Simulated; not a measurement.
# 2H-MoSTe monolayer in a perpendicular field, part 2 of 2

Wanted: the out-of-plane response of the 2H-MoSTe monolayer. A positive field points along +c.

Plane-wave DFT, PBE-D3(BJ), built-in PAW (set soft_1); PAW set soft_1.

So far. Step 2 (Relaxation): The lattice constant a goes from 3.365 to 3.327 Å.

**3. Single point, field 0**

A sawtooth potential applies the field, turning back in the middle of the vacuum. With the dipole correction the typed value is the field outside the slab. The induced dipole is small, so the SCF threshold is tight.

The cell differs from the one that the last finished run ended in (c 37.999 → 21.390 Å).

File input.yaml:

```yaml
crystal:
  lattice:
    - [3.327187257, 0.0, 0.0]
    - [-1.6635936285, 2.8814286877, 0.0]
    - [0.0, 0.0, 21.3897824166]
  atoms:
    - { symbol: Te, position: [0.3333333333, 0.6666666667, 0.4207616433] }
    - { symbol: Mo, position: [0.0, 0.0, 0.5100907081] }
    - { symbol: S, position: [0.3333333333, 0.6666666667, 0.5792383567] }
kpoints:
  mp_grid: { grid: [18, 18, 1] }
  band_path:
    path: [[0, 0, 0], [0.5, 0, 0], [0.33333333, 0.33333333, 0], [0, 0, 0]]
    npoints: 16
hamiltonian:
  xc: pbe
  dispersion: d3bj
  pseudopotentials: { kind: paw, paw: { folder: soft_1 } }
scf:
  occupations: { method: fermi_dirac, width: 0.02585 }
  convergence: { dr2_threshold: 1.0e-10 }
efield:
  axis: 3
  dipole_correction: true
  ramp_position: 0.97
  ramp_width: 0.06
  amplitude: 0
output:
  dos: { projected: true, e_range: [-6, 5] }
  write_potential: true
  write_density: true
  volumetric_format: npy
  elf: true
```

Run with:

```
dft run input.yaml --threads 2 --pin off --max-ram 3072MiB --backend cpu --events-out ev --progress --plain --runs-dir out
```

Numbers of over 12 decimals in the logs are rounded to 6 here.

Output:

```text
[...]
Crystal: 3 atoms, lattice volume = 205.065 Å³
Basis set: ecut = 420 eV, 4031 PW (Γ)
Bands: 22, of which v1, the nominal top of the filled ones, is band 18 counted from 1 (17 counted from 0)
Symmetry: 6 space group operations
[...]
k-points: 37 of 324 (time reversal used)
[...]
SCF iter   1: F=—  HF=-12841.924215 eV  |F-HF|=—  |Δ(HF+E_count)|=         —  Δρ=3.77e-2  dr2=5.19e0  ethr=3.10e-3  p=0.000 e·Å  D=6.10e-8 V/Å  ΔV_dip=-0.00 eV  dr2_dipole=3.33e-1  V_vac-E_F(+/−)=5.13/5.13 eV  ⟨swp⟩=11.5  Hψ=5504  notcnv=0
efield: sawtooth ramp at fractional position 0.9700 (set: `efield.ramp_position`, or a place that a band, a saddle search or an elastic batch's reference lends), width 0.0600; the density the first Hamiltonian is built on has a dipole p = 0.000 e·Å; the dipole correction subtracts the counter field D = 6.10e-8 V/Å, which shifts the + side's vacuum level by -0.00 eV against the − side's; the planar-averaged density in the ramp window peaks in size at 4.6e-7 e/Å³
[...]
SCF iter   2: F=—  HF=-12845.808055 eV  |F-HF|=—  |Δ(HF+E_count)|=    3.88e0  Δρ=7.20e-2  dr2=7.59e1  ethr=3.10e-3  p=-0.435 e·Å  D=-3.84e-1 V/Å  ΔV_dip=8.20 eV  dr2_dipole=1.74e1  V_vac-E_F(+/−)=9.53/1.33 eV  ⟨swp⟩=5.1  Hψ=2652  notcnv=0  recentre
[...]
SCF iter  14: F=-12840.772035 eV  HF=-12840.772035 eV  |F-HF|=5.46e-12  |Δ(HF+E_count)|=  2.91e-11  Δρ=4.55e-8  dr2=1.02e-11  ethr=1.00e-12  p=-0.079 e·Å  D=-6.98e-2 V/Å  ΔV_dip=1.49 eV  dr2_dipole=1.43e-12  V_vac-E_F(+/−)=5.33/3.84 eV  ⟨swp⟩=4.0  Hψ=2458  notcnv=0
SCF 1 converged in 14 iterations: F = -12840.772035 eV  dr2 = 1.02e-11
[...]
NSCF: frozen V_eff on 49 k-points
efield: sawtooth ramp at fractional position 0.9700 (kept from the solve that this one continues, or follows in the run), width 0.0600; the density the first Hamiltonian is built on has a dipole p = -0.079 e·Å; the dipole correction subtracts the counter field D = -6.98e-2 V/Å, which shifts the + side's vacuum level by +1.49 eV against the − side's; the planar-averaged density in the ramp window peaks in size at 5.0e-7 e/Å³
WARN: The output density's exchange-correlation potential varies sharply where the density is thin. Do not read a vacuum level from v_tot or v_xc, or from such a field of the output density. On a cell that repeats whose density bears no net charge and no dipole along the vacuum's axis use v_es (v_loc + v_h of the components); under efield.dipole_correction with no amplitude use v_es + v_field, which holds any externa [...]
SCF converged after 14 iterations
Free energy (F): -12840.772035 eV
[...]
Internal energy: -12840.772035 eV  (E = F + TS)
E sigma→0 (E₀):  -12840.772035 eV
Fermi energy:    0.662898 eV
Dipole field:    D = -0.069758 V/Å  (p = -0.079053 e·Å, saw-weighted, corrected)
Work function:   Φ+ = 5.3341 eV   Φ− = 3.8420 eV
Levels:          The Fermi level and band energies are counted from a zero that moves with the ramp; work functions are not
[...]
--- Band table (eV; the first three rows and the last of 37) ---
  k-point 0: bands = [... 14 lower, -2.5050, -0.8358, -0.8358, 0.0870, 2.6949, 2.6949, 3.8270, 3.8270]
  k-point 1: bands = [... 14 lower, -2.3809, -0.9063, -0.8771, 0.0820, 2.6235, 2.7247, 3.4841, 3.7563]
  k-point 2: bands = [... 14 lower, -2.3282, -1.1025, -0.9723, 0.0296, 2.4746, 2.7595, 2.8203, 3.6145]
  k-point 36: bands = [... 14 lower, -3.3305, -3.0716, -2.0127, -0.2356, 1.2769, 2.2386, 3.0005, 4.3581]
```

Wall time 27 s (2 threads of Arm Neoverse N1, shared host); peak memory 0.5 GiB.

This step gave:

* gap on the k-mesh: 1.170 eV
* dipole along the normal: -0.07905 e·Å
* gap along the path: 1.150 eV
* smallest direct gap along the path: 1.513 eV
* step between the vacuum levels: 1.492 eV
* ionisation energy, upper face: 5.910 eV
* electron affinity, upper face: 4.760 eV
* ionisation energy, lower face: 4.418 eV
* gap, the smaller of path and mesh: 1.150 eV

Running mean over a fixed 2.5 Å (it still follows the layers) of the planar mean; the ramp of the sawtooth is left out. Table of electron's electrostatic potential energy less the Fermi level by z:

```
z (Å)  electron's electrostatic potential energy less the Fermi level (eV)
 2.97                                                                 3.84
 3.42                                                                 3.84
 3.86                                                                 3.84
 4.16                                                                 3.84
 4.60                                                                 3.84
 5.05                                                                 3.84
 5.50                                                                 3.82
 5.94                                                                 3.78
 6.24                                                                 3.69
 6.68                                                                 3.30
 7.13                                                                 1.95
 7.58                                                               -0.315
 8.02                                                                -2.51
 8.47                                                                -4.75
 8.76                                                                -5.79
 9.21                                                                -7.50
 9.66                                                                -9.48
10.10                                                                -10.5
10.55                                                                -10.5
10.84                                                                -10.3
11.29                                                                -10.6
11.73                                                                -10.1
12.18                                                                -7.12
12.63                                                                -3.71
12.92                                                                -1.99
13.37                                                                0.275
13.81                                                                 2.62
14.26                                                                 4.46
14.71                                                                 5.12
15.15                                                                 5.28
15.45                                                                 5.31
15.89                                                                 5.33
16.34                                                                 5.33
16.79                                                                 5.33
17.23                                                                 5.33
17.53                                                                 5.33
17.97                                                                 5.33
18.42                                                                 5.33
```

The density of states has structure finer than the step of the table below, so its rows give means over 0.25 eV, whole bins alone (the curve runs from -6 to 2.57 eV). Peaks (eV: height): -5.450: 11.9, -4.370: 21.4, -2.990: 6.33, -2.640: 8.20, -1.120: 8.50, 0.780: 7.21, 1.360: 7.17.

Density of states against energy, zero at the Fermi level of the run, which the smearing sets inside the gap; means over each step:

```
energy (eV)  density of states (states/eV a cell)
      -5.75                                  1.85
      -5.50                                  3.86
      -5.25                                  2.55
      -5.00                                 0.857
      -4.75                                  1.20
      -4.50                                  2.48
      -4.25                                  5.41
      -4.00                                  1.57
      -3.75                                  4.44
      -3.50                                  3.11
      -3.25                                  2.67
      -3.00                                  1.80
      -2.75                                  1.44
      -2.50                                  3.97
      -2.25                                  3.37
      -2.00                                  1.54
      -1.75                                  2.68
      -1.50                                  1.16
      -1.25                                  1.71
      -1.00                                  4.96
      -0.75                                 0.812
      -0.50                                 0.207
      -0.25                                     0
       0.00                                     0
       0.25                                     0
       0.50                                 0.201
       0.75                                  4.11
       1.00                                  2.33
       1.25                                  3.12
       1.50                                  3.61
       1.75                                  1.77
       2.00                                  3.33
       2.25                                  2.92
```

Projected DOS per atom over height of the atomic layer and energy from the Fermi level. Layers: Te Mo S from below.

Ten even steps from '0' (0.00 states/eV) to '9' (2.25 states/eV), each cell a mean:
```
152
164
271
281
391
000
000
000
031
393
141
241
634
422
243
255
346
456
122
111
357
321
```
Columns: height of the atomic layer (Å) from 9 to 12.4 (not evenly spaced); rows upwards: energy from the Fermi level (eV) from -5.96 to 2.5.

Electronic bands along the path, in eV, zero at the Fermi level of the run, which the smearing sets inside the gap:

```
  point  band 15  band 16  band 17  band 18  band 19  band 20  band 21  band 22
      Γ    -3.17    -1.50    -1.50    -0.58     2.03     2.03     3.16     3.16
halfway    -3.21    -2.41    -1.65    -1.21     0.82     1.64     2.10     3.04
      M    -3.60    -2.65    -1.33    -1.11     1.15     1.25     2.63     3.25
halfway    -3.76    -2.97    -2.58    -0.93     0.91     1.63     2.28     3.03
      K    -3.99    -3.73    -2.68    -0.90     0.61     1.58     2.34     3.70
halfway    -3.62    -2.33    -2.15    -1.02     0.62     1.38     1.89     3.01
      Γ    -3.17    -1.50    -1.50    -0.58     2.03     2.03     3.16     3.16
```

Electrostatic potential energy in the ca plane at fractional y = 0.667, with atoms of Te and S within 0.2 Å of it. With pseudopotentials it is smooth inside the atoms' cores, unlike the true potential.

Values in eV, 5 rows by 16 columns, each cell a mean:
```
  5   5   5   4   3   0  -3 -13   0   4   5   6   6   6   5   5
  5   5   5   4   0 -11  -3  -7  -3   1   5   6   6   6   5   5
  5   5   5   4 -12 -18 -14   0 -25 -18   5   6   6   6   5   5
  5   5   5   4 -15  -5 -16   0 -29 -22   5   6   6   6   5   5
  5   5   5   4  -4 -21  -6  -3 -10  -5   5   6   6   6   5   5
```
Columns run along c (16.0 Å, from fractional 0.17 to 0.92 of the cell; values clipped at the 3rd and 97th percentile), rows up along a (3.3 Å). Atoms in or near the plane, at fractional coordinates: Te at (0.42, 0.33), S at (0.58, 0.33).

Valence density in the ca plane at fractional y = 0.667, with atoms of Te and S within 0.2 Å of it. It is the smooth field of the valence electrons, not physical close to the nuclei.

Ten steps, logarithmic in the rise over the least value, from '0' (0 e/Å³) to '9' (15 e/Å³), each cell a mean:
```
00000000000011122223332211000000000000000000
00000000000001111223332111000000000000000000
00000000000012222222322221100000000000000000
00000000000123443322223333210000000000000000
00000000000135886322224444320000000000000000
00000000000237998421234424421000000000000000
00000000000236997422224434420000000000000000
00000000000124665322223444310000000000000000
00000000000012333222222332100000000000000000
```
Columns run along c (16.0 Å, from fractional 0.17 to 0.92 of the cell), rows up along a (3.3 Å). Atoms in or near the plane, at fractional coordinates: Te at (0.42, 0.33), S at (0.58, 0.33).

ELF in the ca plane at fractional y = 0.667, with atoms of Te and S within 0.2 Å of it. It is the smooth field of the valence electrons, not physical close to the nuclei.

Ten even steps from '0' (0.00) to '9' (0.93), each cell a mean:
```
00000000000000001234442123213321000000000000
00000000000000000123332123212210000000000000
00000000000000124555554222235654310000000000
00000000000001367764456422378888752100000000
00000000000013688741124422586589985200000000
00000000000024788620014422672059986310000000
00000000000014788630014422674269986310000000
00000000000012578753245422488789874100000000
00000000000000246765555322257877531000000000
```
Columns run along c (16.0 Å, from fractional 0.09 to 0.84 of the cell), rows up along a (3.3 Å). Atoms in or near the plane, at fractional coordinates: Te at (0.42, 0.33), S at (0.58, 0.33).

The gap is 1.15 eV, with the valence edge 5.91 eV and the conduction edge 4.76 eV under the upper vacuum level. Spin-orbit coupling, left out in this run, matters for the bands of elements this heavy.

**4. Atoms held, field 0.1 V/Å**

Edit input.yaml of step 3 so:

```diff
@@ -24,7 +24,6 @@
   dipole_correction: true
-  ramp_position: 0.97
-  ramp_width: 0.06
-  amplitude: 0
+  ramp_position: 0.9416
+  ramp_width: 0.1015
+  amplitude: 0.1
 output:
-  dos: { projected: true, e_range: [-6, 5] }
   write_potential: true
@@ -32,2 +31 @@
   volumetric_format: npy
-  elf: true
```

Output:

```text
[...]
Crystal: 3 atoms, lattice volume = 205.065 Å³
Basis set: ecut = 420 eV, 4031 PW (Γ)
Bands: 22, of which v1, the nominal top of the filled ones, is band 18 counted from 1 (17 counted from 0)
Symmetry: 6 space group operations
[...]
k-points: 37 of 324 (time reversal used)
[...]
--- Band table (eV; the first three rows and the last of 37) ---
  k-point 0: bands = [... 14 lower, -2.5063, -0.8279, -0.8279, 0.1081, 2.7087, 2.7087, 3.6516, 3.8292]
  k-point 1: bands = [... 14 lower, -2.3783, -0.8992, -0.8693, 0.1028, 2.6379, 2.7386, 3.4695, 3.7543]
  k-point 2: bands = [... 14 lower, -2.3245, -1.0979, -0.9649, 0.0492, 2.4880, 2.7730, 2.8218, 3.6170]
  k-point 36: bands = [... 14 lower, -3.3203, -3.0579, -2.0040, -0.2289, 1.2847, 2.2462, 3.0072, 4.3636]
[key lines of the parts left out:]
SCF converged after 13 iterations
Free energy (F): -12840.765648 eV
Fermi energy:    0.674916 eV
Dipole field:    D = -0.042964 V/Å  (p = -0.048690 e·Å, saw-weighted, corrected)
```

Run time: 26 s. Hardware: 2 threads; peak memory 0.48 GiB.

The dipole is -0.0487 e·Å, 0.0304 e·Å from its value without field, and the gap 1.132 eV.

**5. Atoms held, field -0.1 V/Å**

Edit input.yaml of step 4 so:

```diff
@@ -26,3 +26,3 @@
   ramp_width: 0.1015
-  amplitude: 0.1
+  amplitude: -0.1
 output:
```

Output:

```text
[...]
Crystal: 3 atoms, lattice volume = 205.065 Å³
Basis set: ecut = 420 eV, 4031 PW (Γ)
Bands: 22, of which v1, the nominal top of the filled ones, is band 18 counted from 1 (17 counted from 0)
Symmetry: 6 space group operations
[...]
k-points: 37 of 324 (time reversal used)
[...]
--- Band table (eV; the first three rows and the last of 37) ---
  k-point 0: bands = [... 14 lower, -2.4819, -0.8218, -0.8218, 0.0876, 2.7029, 2.7029, 3.8468, 3.8468]
  k-point 1: bands = [... 14 lower, -2.3616, -0.8915, -0.8630, 0.0830, 2.6308, 2.7327, 3.5105, 3.7761]
  k-point 2: bands = [... 14 lower, -2.3101, -1.0853, -0.9578, 0.0317, 2.4825, 2.7678, 2.8401, 3.6339]
  k-point 36: bands = [... 14 lower, -3.3190, -3.0633, -1.9994, -0.2205, 1.2910, 2.2528, 3.0155, 4.3744]
[key lines of the parts left out:]
SCF converged after 14 iterations
Free energy (F): -12840.781457 eV
Fermi energy:    0.672627 eV
Dipole field:    D = -0.096520 V/Å  (p = -0.109382 e·Å, saw-weighted, corrected)
```

Elapsed: 27 s, on 2 threads; peak memory 0.48 GiB; 54 s of CPU time.

The dipole is -0.109 e·Å, -0.0303 e·Å from its value without field, and the gap 1.168 eV.

**6. Response, atoms held**

This step: plane-wave DFT, PBE-D3(BJ), built-in PAW (set soft_1); response to a field along the normal, atoms held; PAW set soft_1.

The dipoles give the slope, and the difference of two potentials shows where the field is screened.

Numbers from this step:

```yaml
equivalent_conductor_thickness_p_eps_0ae: 5.728 Å
distance_between_the_outer_atoms: 3.390 Å
```

Dipole of the cell against applied field:

```
applied field (V/Å)  dipole of the cell (e·Å)
            -0.1000                    -0.109
             0.0000                   -0.0791
             0.1000                   -0.0487
```

Local field over the applied field, running mean. From the potentials at -0.1 and 0.1 V/Å; running mean over 2.5 Å. The local field over applied field by z:

```
z (Å)  local field over applied field
  4.5                           0.997
  5.0                           0.991
  5.5                           0.975
  6.0                           0.934
  6.5                           0.849
  7.0                           0.706
  7.5                           0.536
  8.0                           0.362
  8.5                           0.203
  9.0                          0.0911
  9.5                          0.0474
 10.0                          0.0340
 10.5                          0.0298
 11.0                          0.0394
 11.5                          0.0630
 12.0                           0.106
 12.5                           0.209
 13.0                           0.366
 13.5                           0.541
 14.0                           0.710
 14.5                           0.853
 15.0                           0.939
 15.5                           0.977
 16.0                           0.992
 16.5                           0.997
 17.0                           0.999
```

Electrons, planar mean, per unit field. Table of induced electron density by z:

```
z (Å)  induced electron density (e/Å³ per V/Å)
  4.5                                   1.4e-5
  5.0                                   4.2e-5
  5.5                                   1.2e-4
  6.0                                   3.3e-4
  6.5                                   8.2e-4
  7.0                                  0.00186
  7.5                                  0.00325
  8.0                                  0.00294
  8.5                                   7.0e-4
  9.0                                   8.3e-4
  9.5                                   3.3e-4
 10.0                                  -6.3e-4
 10.5                                  -3.9e-4
 11.0                                   5.4e-4
 11.5                                   9.8e-5
 12.0                                  -7.1e-4
 12.5                                  -8.7e-4
 13.0                                 -0.00271
 13.5                                 -0.00342
 14.0                                 -0.00189
 14.5                                  -7.8e-4
 15.0                                  -2.9e-4
 15.5                                  -1.0e-4
 16.0                                  -3.5e-5
 16.5                                  -1.2e-5
 17.0                                  -3.8e-6
```

The smaller of the gaps on the path and on the k-mesh, counted as 0 under 0.03 eV. The gap by applied field:

```
applied field (V/Å)  gap (eV)
            -0.1000      1.17
             0.0000      1.15
             0.1000      1.13
```

By hand: between -0.1 and 0.1 V/Å the dipole changes by 0.06069 e·Å, a slope of 0.3035 e·Å²/V. A perfect conductor of thickness t has p = ε₀AEt, so t = 180.95 × 0.3035 / 9.587 = 5.73 Å (e/ε₀ = 180.95 V·Å, A in Å²).

The induced dipole is that of a conductor 5.73 Å thick.

**7. Summary of results**

```
gap without field                          : 1.15 eV
ionisation energy, upper face              : 5.91 eV
electron affinity, upper face              : 4.76 eV
step between the vacuum levels             : 1.49 eV
equivalent conductor thickness, atoms held : 5.73 Å
```

What this shows: The induced dipole equals that of a perfect conductor 5.73 Å thick, while the outer atoms lie 3.39 Å apart; an out-of-plane ε follows only once a thickness t is chosen, by 1 − 1/ε = 5.73 Å / t. The two faces differ: the vacuum level above lies 1.49 eV higher than the one below. The gap goes from 1.15 eV to 1.17 eV at -0.1 V/Å. Semilocal functionals give gaps that are too small, and excitons are not included. Spin-orbit coupling is left out, which matters for the bands of elements this heavy.

[Logs are printed without paths, hosts, clocks, repeated set-up lines and the standing remarks that a program may print on its own settings, such as how far it seeks lower states.]

[Hosts, paths, dates, database ids (printed as entryN), source tags and the programs' standing remarks are cut or masked in the printed files.]

[Maps of the electrostatic potential energy from the program leave out the sawtooth potential of an applied field or a dipole correction, so their vacuum need not be flat; planar profiles and work functions include it.]

[The density of states shown here was stored with 400 of the rows of the run's finer table, so its peaks can read low, often by over a quarter, or be missed, and its means over a window can be off by a tenth or more.]
